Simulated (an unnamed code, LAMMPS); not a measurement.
# Convergence of a linear-scaling basis for amorphous polyacrylonitrile (as short chains C14N4H18) at 540 K (108 atoms), part 2 of 3

Wanted: errors and times of a linear-scaling basis for amorphous polyacrylonitrile (as short chains C14N4H18) at 540 K (108 atoms). A setting counts as converged where the r.m.s. difference of forces stays under 1 % of the r.m.s. force.

unnamed code; Kohn-Sham DFT, PBE+D3(BJ), PAW (set soft_2), plane waves.

The cell: 42 C, 12 N and 54 H. The network of contacts between molecules at the start is that of the classical potential that made the cell. The density was typed from a rule of thumb and may lie off the real one at this temperature. Only the Γ point is sampled, in a cell whose shortest periodic width is 11 Å.

So far. Step 4 (Support functions medium): Forces differ from the reference by 6.5 meV/Å r.m.s., 0.58 % of their size, within a tolerance of 1 %; the energy by -3.6 meV/atom. It took 55 s and 14 cycles; the reference's time can't be set against it, since the two runs asked for unlike analyses.

**5. Support functions low**

With localised support functions most steps grow linearly with size, though the diagonalisation grows faster unless the density matrix is cut; this run measures error and cost at this size.

This step: Kohn-Sham DFT, PBE+D3(BJ), PAW (set soft_2), localised support functions (low) (unnamed code).

Input file input.yaml:

```yaml
crystal:
  lattice:
    - [10.87734, 0.0, 0.0]
    - [0.0, 10.87734, 0.0]
    - [0.0, 0.0, 10.87734]
  atoms:
    [... the 108 atom lines of step 3 ...]
kpoints:
  mp_grid: { grid: [1, 1, 1] }
hamiltonian:
  xc: pbe
  dispersion: d3bj
scf:
  occupations: { method: fixed }
  eigensolver: { kind: { support_functions: { accuracy: low } } }
  max_iter: 150
output:
  forces: true
  eigenvalues: true
```

Command:

```sh
dft run input.yaml --threads 4 --pin off --max-ram 8192MiB --backend cpu --events-out ev --progress --plain --runs-dir out
```

What it wrote:

```text
[...]
Crystal: 108 atoms, lattice volume = 1286.969 Å³
Basis set: ecut = 420 eV, 25269 PW (Γ), exchange–correlation on 150×150×150 points (8 copies of the dense FFT grid, shifted against one another)
Bands: 170, of which v1, the nominal top of the filled ones, is band 141 counted from 1 (140 counted from 0)
Symmetry: 1 space group operations
k-points: 1
[...]
SCF iter   1: F=—  HF=-16036.173206 eV  |F-HF|=—  |Δ(HF+E_count)|=         —  Δρ=1.02e-1  dr2=1.50e2  ethr=1.00e-1
[...]
SCF iter  11: F=—  HF=-16004.738666 eV  |F-HF|=—  |Δ(HF+E_count)|=   5.77e-4  Δρ=4.88e-5  dr2=8.43e-5  ethr=1.51e-7  κ⁻¹=5.8e-5(r=7)
SCF iter  12: F=-16004.739142 eV  HF=-16004.739151 eV  |F-HF|=9.13e-6  |Δ(HF+E_count)|=   4.85e-4  Δρ=2.36e-5  dr2=1.82e-5  ethr=2.99e-8
SCF 1 converged in 12 iterations: F = -16004.744276 eV  dr2 = 1.82e-5
[...]
SCF converged after 12 iterations
[...]
Free energy (F): -16004.744276 eV
[...]
Internal energy: -16004.744276 eV  (E = F + TS)
E sigma→0 (E₀):  -16004.744276 eV
Fermi energy:    -2.588691 eV
[...]
Σ components = -16004.744276   (vs F -16004.744276, Δ=0.00e0)
--- Forces (eV/Å), atoms counted from 1 ---
  atom   1  C      0.26332373    -0.75221225     0.09568901
  atom   2  C     -0.47034087     1.50841906    -0.82671949
  atom   3  C      0.00804264    -1.45928690     0.85424550
  atom   4  C     -0.05081776     1.06318953    -0.37454974
[...]
atom 108  H      0.07903896     1.56915646    -1.57776623
  max |Σ_I F_I| component: 3.93e-3 eV/Å
--- Band table (eV) ---
[...]
```

It took 51 s on 4 threads of Arm Neoverse V2, shared host; peak memory 2.4 GiB; 3.3 min of CPU time.

Keys that differ from the reference: support_functions.accuracy = "low" and scf.max_iter = 150.

Forces differ from the reference by 6.5 meV/Å r.m.s., 0.59 % of their size, within a tolerance of 1 %; the energy by -3.6 meV/atom. It took 51 s and 12 cycles; the reference's time can't be set against it, since the two runs asked for unlike analyses.

**6. Support functions high**

With localised support functions most steps grow linearly with size, though the diagonalisation grows faster unless the density matrix is cut; this run measures error and cost at this size.

This step: Kohn-Sham DFT, PBE+D3(BJ), PAW (set soft_2), localised support functions (high) (unnamed code).

input.yaml, the sections that differ from step 5:

```yaml
scf:
  occupations: { method: fixed }
  eigensolver: { kind: { support_functions: { accuracy: high } } }
  max_iter: 150
# crystal, kpoints, hamiltonian, output: as in step 5
```

What it wrote:

```text
[...]
Crystal: 108 atoms, lattice volume = 1286.969 Å³
Basis set: ecut = 420 eV, 25269 PW (Γ), exchange–correlation on 180×180×180 points (8 copies of the dense FFT grid, shifted against one another)
Bands: 170, of which v1, the nominal top of the filled ones, is band 141 counted from 1 (140 counted from 0)
Symmetry: 1 space group operations
k-points: 1
[...]
SCF iter   1: F=—  HF=-16036.439340 eV  |F-HF|=—  |Δ(HF+E_count)|=         —  Δρ=1.02e-1  dr2=1.50e2  ethr=1.00e-1
[...]
SCF iter  17: F=—  HF=-16004.742897 eV  |F-HF|=—  |Δ(HF+E_count)|=   5.43e-5  Δρ=6.39e-7  dr2=1.29e-8  ethr=2.80e-11  κ⁻¹=4.7e-5(r=7)
SCF iter  18: F=-16004.742944 eV  HF=-16004.742944 eV  |F-HF|=7.64e-10  |Δ(HF+E_count)|=   4.68e-5  Δρ=3.46e-7  dr2=2.71e-9  ethr=4.58e-12
SCF 1 converged in 18 iterations: F = -16004.743680 eV  dr2 = 2.71e-9
[...]
SCF converged after 18 iterations
[...]
Free energy (F): -16004.743680 eV
[...]
Internal energy: -16004.743680 eV  (E = F + TS)
E sigma→0 (E₀):  -16004.743680 eV
Fermi energy:    -2.587541 eV
[...]
Σ components = -16004.743680   (vs F -16004.743680, Δ=0.00e0)
--- Forces (eV/Å), atoms counted from 1 ---
  atom   1  C      0.26292538    -0.75223027     0.09616896
  atom   2  C     -0.47004002     1.50853971    -0.82639409
  atom   3  C      0.00799323    -1.45970922     0.85420077
  atom   4  C     -0.05075287     1.06318062    -0.37453200
[...]
atom 108  H      0.07898379     1.56899175    -1.57757427
  max |Σ_I F_I| component: 3.39e-4 eV/Å
--- Band table (eV) ---
[...]
```

Run time: 3.7 min. Hardware: 4 threads; peak memory 5.5 GiB; 15 min of CPU time.

Keys that differ from the reference: support_functions.accuracy = "high" and scf.max_iter = 150.

Forces differ from the reference by 6.3 meV/Å r.m.s., 0.57 % of their size, within a tolerance of 1 %; the energy by -3.6 meV/atom. It took 3.7 min and 18 cycles; the reference's time can't be set against it, since the two runs asked for unlike analyses.

**7. Support functions medium, radius 3.39 Å**

The radius confines each support function; a larger one gives more freedom and more work per atom.

This step: Kohn-Sham DFT, PBE+D3(BJ), PAW (set soft_2), localised support functions (medium) (unnamed code).

input.yaml, the sections that differ from step 6:

```yaml
scf:
  occupations: { method: fixed }
  eigensolver: { kind: { support_functions: { accuracy: medium, radius: 3.39 } } }
  max_iter: 150
# crystal, kpoints, hamiltonian, output: as in step 6
```

What it wrote:

```text
[...]
Crystal: 108 atoms, lattice volume = 1286.969 Å³
Basis set: ecut = 420 eV, 25269 PW (Γ), exchange–correlation on 150×150×150 points (8 copies of the dense FFT grid, shifted against one another)
Bands: 170, of which v1, the nominal top of the filled ones, is band 141 counted from 1 (140 counted from 0)
Symmetry: 1 space group operations
k-points: 1
[...]
SCF iter   1: F=—  HF=-16035.748067 eV  |F-HF|=—  |Δ(HF+E_count)|=         —  Δρ=1.02e-1  dr2=1.50e2  ethr=1.00e-1
[...]
SCF iter  13: F=—  HF=-16004.738119 eV  |F-HF|=—  |Δ(HF+E_count)|=   5.09e-4  Δρ=2.36e-5  dr2=1.08e-5  ethr=6.81e-9  κ⁻¹=1.4e-4(r=7)
SCF iter  14: F=-16004.738116 eV  HF=-16004.738116 eV  |F-HF|=2.54e-7  |Δ(HF+E_count)|=   2.57e-6  Δρ=6.54e-6  dr2=1.18e-6  ethr=3.83e-9
SCF 1 converged in 14 iterations: F = -16004.744281 eV  dr2 = 1.18e-6
[...]
SCF converged after 14 iterations
[...]
Free energy (F): -16004.744281 eV
[...]
Internal energy: -16004.744281 eV  (E = F + TS)
E sigma→0 (E₀):  -16004.744281 eV
Fermi energy:    -2.587578 eV
[...]
Σ components = -16004.744281   (vs F -16004.744281, Δ=0.00e0)
--- Forces (eV/Å), atoms counted from 1 ---
  atom   1  C      0.26335267    -0.75204627     0.09552584
  atom   2  C     -0.47038253     1.50825967    -0.82628152
  atom   3  C      0.00821884    -1.45938332     0.85423186
  atom   4  C     -0.05081203     1.06282031    -0.37456826
[...]
atom 108  H      0.07892416     1.56900440    -1.57772865
  max |Σ_I F_I| component: 3.76e-3 eV/Å
--- Band table (eV) ---
[...]
```

Elapsed: 51 s, on 4 threads; peak memory 2.3 GiB; 3.3 min of CPU time.

Keys that differ from the reference: support_functions.accuracy = "medium", support_functions.radius = 3.39 and scf.max_iter = 150.

Forces differ from the reference by 6.5 meV/Å r.m.s., 0.58 % of their size, within a tolerance of 1 %; the energy by -3.6 meV/atom. It took 51 s and 14 cycles; the reference's time can't be set against it, since the two runs asked for unlike analyses.

**8. Support functions medium, radius 3.67 Å**

The radius confines each support function; a larger one gives more freedom and more work per atom.

input.yaml, the sections that differ from step 7:

```yaml
scf:
  occupations: { method: fixed }
  eigensolver: { kind: { support_functions: { accuracy: medium, radius: 3.67 } } }
  max_iter: 150
# crystal, kpoints, hamiltonian, output: as in step 7
```

What it wrote:

```text
[...]
Crystal: 108 atoms, lattice volume = 1286.969 Å³
Basis set: ecut = 420 eV, 25269 PW (Γ), exchange–correlation on 150×150×150 points (8 copies of the dense FFT grid, shifted against one another)
Bands: 170, of which v1, the nominal top of the filled ones, is band 141 counted from 1 (140 counted from 0)
Symmetry: 1 space group operations
k-points: 1
[...]
SCF iter   1: F=—  HF=-16036.483978 eV  |F-HF|=—  |Δ(HF+E_count)|=         —  Δρ=1.02e-1  dr2=1.50e2  ethr=1.00e-1
[...]
SCF iter  13: F=—  HF=-16004.741292 eV  |F-HF|=—  |Δ(HF+E_count)|=   2.61e-4  Δρ=2.10e-5  dr2=8.30e-6  ethr=6.28e-9  κ⁻¹=1.1e-4(r=7)
SCF iter  14: F=-16004.741290 eV  HF=-16004.741290 eV  |F-HF|=2.80e-7  |Δ(HF+E_count)|=   1.87e-6  Δρ=6.38e-6  dr2=1.16e-6  ethr=2.94e-9
SCF 1 converged in 14 iterations: F = -16004.744280 eV  dr2 = 1.16e-6
[...]
SCF converged after 14 iterations
[...]
Free energy (F): -16004.744280 eV
[...]
Internal energy: -16004.744280 eV  (E = F + TS)
E sigma→0 (E₀):  -16004.744280 eV
Fermi energy:    -2.587651 eV
[...]
Σ components = -16004.744280   (vs F -16004.744280, Δ=0.00e0)
--- Forces (eV/Å), atoms counted from 1 ---
  atom   1  C      0.26316834    -0.75207733     0.09597542
  atom   2  C     -0.47029395     1.50829202    -0.82642458
  atom   3  C      0.00811338    -1.45959595     0.85428206
  atom   4  C     -0.05058803     1.06300398    -0.37457681
[...]
atom 108  H      0.07895559     1.56922766    -1.57762254
  max |Σ_I F_I| component: 4.51e-3 eV/Å
--- Band table (eV) ---
[...]
```

Wall time 61 s (4 threads); peak memory 2.6 GiB; 3.9 min of CPU time.

Keys that differ from the reference: support_functions.accuracy = "medium", support_functions.radius = 3.67 and scf.max_iter = 150.

Forces differ from the reference by 6.5 meV/Å r.m.s., 0.58 % of their size, within a tolerance of 1 %; the energy by -3.6 meV/atom. It took 61 s and 14 cycles; the reference's time can't be set against it, since the two runs asked for unlike analyses.

**9. Support functions medium, radius 3.92 Å**

The radius confines each support function; a larger one gives more freedom and more work per atom.

input.yaml, the sections that differ from step 8:

```yaml
scf:
  occupations: { method: fixed }
  eigensolver: { kind: { support_functions: { accuracy: medium, radius: 3.92 } } }
  max_iter: 150
# crystal, kpoints, hamiltonian, output: as in step 8
```

What it wrote:

```text
[...]
Crystal: 108 atoms, lattice volume = 1286.969 Å³
Basis set: ecut = 420 eV, 25269 PW (Γ), exchange–correlation on 150×150×150 points (8 copies of the dense FFT grid, shifted against one another)
Bands: 170, of which v1, the nominal top of the filled ones, is band 141 counted from 1 (140 counted from 0)
Symmetry: 1 space group operations
k-points: 1
[...]
SCF iter   1: F=—  HF=-16036.643564 eV  |F-HF|=—  |Δ(HF+E_count)|=         —  Δρ=1.02e-1  dr2=1.50e2  ethr=1.00e-1
[...]
SCF iter  13: F=—  HF=-16004.742808 eV  |F-HF|=—  |Δ(HF+E_count)|=   1.41e-4  Δρ=2.09e-5  dr2=8.33e-6  ethr=6.32e-9  κ⁻¹=1.1e-4(r=7)
SCF iter  14: F=-16004.742806 eV  HF=-16004.742806 eV  |F-HF|=2.81e-7  |Δ(HF+E_count)|=   1.87e-6  Δρ=6.38e-6  dr2=1.17e-6  ethr=2.95e-9
SCF 1 converged in 14 iterations: F = -16004.744280 eV  dr2 = 1.17e-6
[...]
SCF converged after 14 iterations
[...]
Free energy (F): -16004.744280 eV
[...]
Internal energy: -16004.744280 eV  (E = F + TS)
E sigma→0 (E₀):  -16004.744280 eV
Fermi energy:    -2.587657 eV
[...]
Σ components = -16004.744280   (vs F -16004.744280, Δ=0.00e0)
--- Forces (eV/Å), atoms counted from 1 ---
  atom   1  C      0.26315196    -0.75204727     0.09580453
  atom   2  C     -0.47039936     1.50834284    -0.82638879
  atom   3  C      0.00811415    -1.45963098     0.85425494
  atom   4  C     -0.05065841     1.06278550    -0.37450486
[...]
atom 108  H      0.07897302     1.56912767    -1.57762805
  max |Σ_I F_I| component: 3.63e-3 eV/Å
--- Band table (eV) ---
[...]
```

Run time: 73 s. Hardware: 4 threads; peak memory 2.9 GiB.

Keys that differ from the reference: support_functions.accuracy = "medium", support_functions.radius = 3.92 and scf.max_iter = 150.

Forces differ from the reference by 6.4 meV/Å r.m.s., 0.58 % of their size, within a tolerance of 1 %; the energy by -3.6 meV/atom. It took 73 s and 14 cycles; the reference's time can't be set against it, since the two runs asked for unlike analyses.

**10. Support functions medium, radius 4.2 Å**

The radius confines each support function; a larger one gives more freedom and more work per atom.

input.yaml, the sections that differ from step 9:

```yaml
scf:
  occupations: { method: fixed }
  eigensolver: { kind: { support_functions: { accuracy: medium, radius: 4.2 } } }
  max_iter: 150
# crystal, kpoints, hamiltonian, output: as in step 9
```

What it wrote:

```text
[...]
Crystal: 108 atoms, lattice volume = 1286.969 Å³
Basis set: ecut = 420 eV, 25269 PW (Γ), exchange–correlation on 150×150×150 points (8 copies of the dense FFT grid, shifted against one another)
Bands: 170, of which v1, the nominal top of the filled ones, is band 141 counted from 1 (140 counted from 0)
Symmetry: 1 space group operations
k-points: 1
[...]
SCF iter   1: F=—  HF=-16036.793994 eV  |F-HF|=—  |Δ(HF+E_count)|=         —  Δρ=1.02e-1  dr2=1.50e2  ethr=1.00e-1
[...]
SCF iter  13: F=—  HF=-16004.743622 eV  |F-HF|=—  |Δ(HF+E_count)|=   7.15e-5  Δρ=2.02e-5  dr2=7.78e-6  ethr=6.37e-9  κ⁻¹=9.9e-5(r=7)
SCF iter  14: F=-16004.743620 eV  HF=-16004.743620 eV  |F-HF|=2.84e-7  |Δ(HF+E_count)|=   1.70e-6  Δρ=6.36e-6  dr2=1.19e-6  ethr=2.76e-9
SCF 1 converged in 14 iterations: F = -16004.744280 eV  dr2 = 1.19e-6
[...]
SCF converged after 14 iterations
[...]
Free energy (F): -16004.744280 eV
[...]
Internal energy: -16004.744280 eV  (E = F + TS)
E sigma→0 (E₀):  -16004.744280 eV
Fermi energy:    -2.587686 eV
[...]
Σ components = -16004.744280   (vs F -16004.744280, Δ=0.00e0)
--- Forces (eV/Å), atoms counted from 1 ---
  atom   1  C      0.26315172    -0.75209066     0.09581162
  atom   2  C     -0.47044543     1.50832155    -0.82636407
  atom   3  C      0.00816523    -1.45961819     0.85425136
  atom   4  C     -0.05060618     1.06270225    -0.37446207
[...]
atom 108  H      0.07897507     1.56913974    -1.57764819
  max |Σ_I F_I| component: 4.07e-3 eV/Å
--- Band table (eV) ---
[...]
```

It took 90 s on 4 threads; peak memory 3.2 GiB.

Keys that differ from the reference: support_functions.accuracy = "medium", support_functions.radius = 4.2 and scf.max_iter = 150.

Forces differ from the reference by 6.4 meV/Å r.m.s., 0.58 % of their size, within a tolerance of 1 %; the energy by -3.6 meV/atom. It took 90 s and 14 cycles; the reference's time can't be set against it, since the two runs asked for unlike analyses.

**11. Support functions medium, radius 4.72 Å**

The radius confines each support function; a larger one gives more freedom and more work per atom.

input.yaml, the sections that differ from step 10:

```yaml
scf:
  occupations: { method: fixed }
  eigensolver: { kind: { support_functions: { accuracy: medium, radius: 4.72 } } }
  max_iter: 150
# crystal, kpoints, hamiltonian, output: as in step 10
```

What it wrote:

```text
[...]
Crystal: 108 atoms, lattice volume = 1286.969 Å³
Basis set: ecut = 420 eV, 25269 PW (Γ), exchange–correlation on 150×150×150 points (8 copies of the dense FFT grid, shifted against one another)
Bands: 170, of which v1, the nominal top of the filled ones, is band 141 counted from 1 (140 counted from 0)
Symmetry: 1 space group operations
k-points: 1
[...]
SCF iter   1: F=—  HF=-16036.855034 eV  |F-HF|=—  |Δ(HF+E_count)|=         —  Δρ=1.02e-1  dr2=1.51e2  ethr=1.00e-1
[...]
SCF iter  13: F=—  HF=-16004.744152 eV  |F-HF|=—  |Δ(HF+E_count)|=   1.78e-5  Δρ=1.95e-5  dr2=7.31e-6  ethr=6.15e-9  κ⁻¹=9.3e-5(r=7)
SCF iter  14: F=-16004.744150 eV  HF=-16004.744151 eV  |F-HF|=2.61e-7  |Δ(HF+E_count)|=   1.57e-6  Δρ=6.17e-6  dr2=1.13e-6  ethr=2.59e-9
SCF 1 converged in 14 iterations: F = -16004.744280 eV  dr2 = 1.13e-6
[...]
SCF converged after 14 iterations
[...]
Free energy (F): -16004.744280 eV
[...]
Internal energy: -16004.744280 eV  (E = F + TS)
E sigma→0 (E₀):  -16004.744280 eV
Fermi energy:    -2.587694 eV
[...]
Σ components = -16004.744280   (vs F -16004.744280, Δ=0.00e0)
--- Forces (eV/Å), atoms counted from 1 ---
  atom   1  C      0.26304446    -0.75211270     0.09583666
  atom   2  C     -0.47039598     1.50831106    -0.82633837
  atom   3  C      0.00818329    -1.45960818     0.85430253
  atom   4  C     -0.05065061     1.06266894    -0.37448761
[...]
atom 108  H      0.07895955     1.56915020    -1.57766052
  max |Σ_I F_I| component: 4.03e-3 eV/Å
--- Band table (eV) ---
[...]
```

The job ended after 2.3 min (4 threads; peak memory 4 GiB; 9 min of CPU time).

Keys that differ from the reference: support_functions.accuracy = "medium", support_functions.radius = 4.72 and scf.max_iter = 150.

Forces differ from the reference by 6.4 meV/Å r.m.s., 0.58 % of their size, within a tolerance of 1 %; the energy by -3.6 meV/atom. It took 2.3 min and 14 cycles; the reference's time can't be set against it, since the two runs asked for unlike analyses.

**12. Support functions medium, radius 5.25 Å**

The radius confines each support function; a larger one gives more freedom and more work per atom.

input.yaml, the sections that differ from step 11:

```yaml
scf:
  occupations: { method: fixed }
  eigensolver: { kind: { support_functions: { accuracy: medium, radius: 5.25 } } }
  max_iter: 150
# crystal, kpoints, hamiltonian, output: as in step 11
```

What it wrote:

```text
[...]
Crystal: 108 atoms, lattice volume = 1286.969 Å³
Basis set: ecut = 420 eV, 25269 PW (Γ), exchange–correlation on 150×150×150 points (8 copies of the dense FFT grid, shifted against one another)
Bands: 170, of which v1, the nominal top of the filled ones, is band 141 counted from 1 (140 counted from 0)
Symmetry: 1 space group operations
k-points: 1
[...]
SCF iter   1: F=—  HF=-16036.867193 eV  |F-HF|=—  |Δ(HF+E_count)|=         —  Δρ=1.02e-1  dr2=1.51e2  ethr=1.00e-1
[...]
SCF iter  13: F=—  HF=-16004.744273 eV  |F-HF|=—  |Δ(HF+E_count)|=   1.28e-6  Δρ=1.98e-5  dr2=7.63e-6  ethr=6.01e-9  κ⁻¹=9.9e-5(r=7)
SCF iter  14: F=-16004.744271 eV  HF=-16004.744271 eV  |F-HF|=2.45e-7  |Δ(HF+E_count)|=   1.66e-6  Δρ=5.96e-6  dr2=1.09e-6  ethr=2.70e-9
SCF 1 converged in 14 iterations: F = -16004.744280 eV  dr2 = 1.09e-6
[...]
SCF converged after 14 iterations
[...]
Free energy (F): -16004.744280 eV
[...]
Internal energy: -16004.744280 eV  (E = F + TS)
E sigma→0 (E₀):  -16004.744280 eV
Fermi energy:    -2.587701 eV
[...]
Σ components = -16004.744280   (vs F -16004.744280, Δ=0.00e0)
--- Forces (eV/Å), atoms counted from 1 ---
  atom   1  C      0.26306865    -0.75210836     0.09584556
  atom   2  C     -0.47040533     1.50830087    -0.82633497
  atom   3  C      0.00818509    -1.45960099     0.85430983
  atom   4  C     -0.05062593     1.06264310    -0.37449787
[...]
atom 108  H      0.07896230     1.56914956    -1.57765335
  max |Σ_I F_I| component: 3.99e-3 eV/Å
--- Band table (eV) ---
[...]
```

The job ended after 3.5 min (4 threads; peak memory 5.1 GiB).

Keys that differ from the reference: support_functions.accuracy = "medium", support_functions.radius = 5.25 and scf.max_iter = 150.

Forces differ from the reference by 6.4 meV/Å r.m.s., 0.58 % of their size, within a tolerance of 1 %; the energy by -3.6 meV/atom. It took 3.5 min and 14 cycles; the reference's time can't be set against it, since the two runs asked for unlike analyses.

(Continued in part 3 of 3.)

[Logs are printed without paths, hosts, clocks, repeated set-up lines and the standing remarks that a program may print on its own settings, such as how far it seeks lower states.]

[Hosts, paths, dates, database ids (printed as entryN), source tags and the programs' standing remarks are cut or masked in the printed files.]
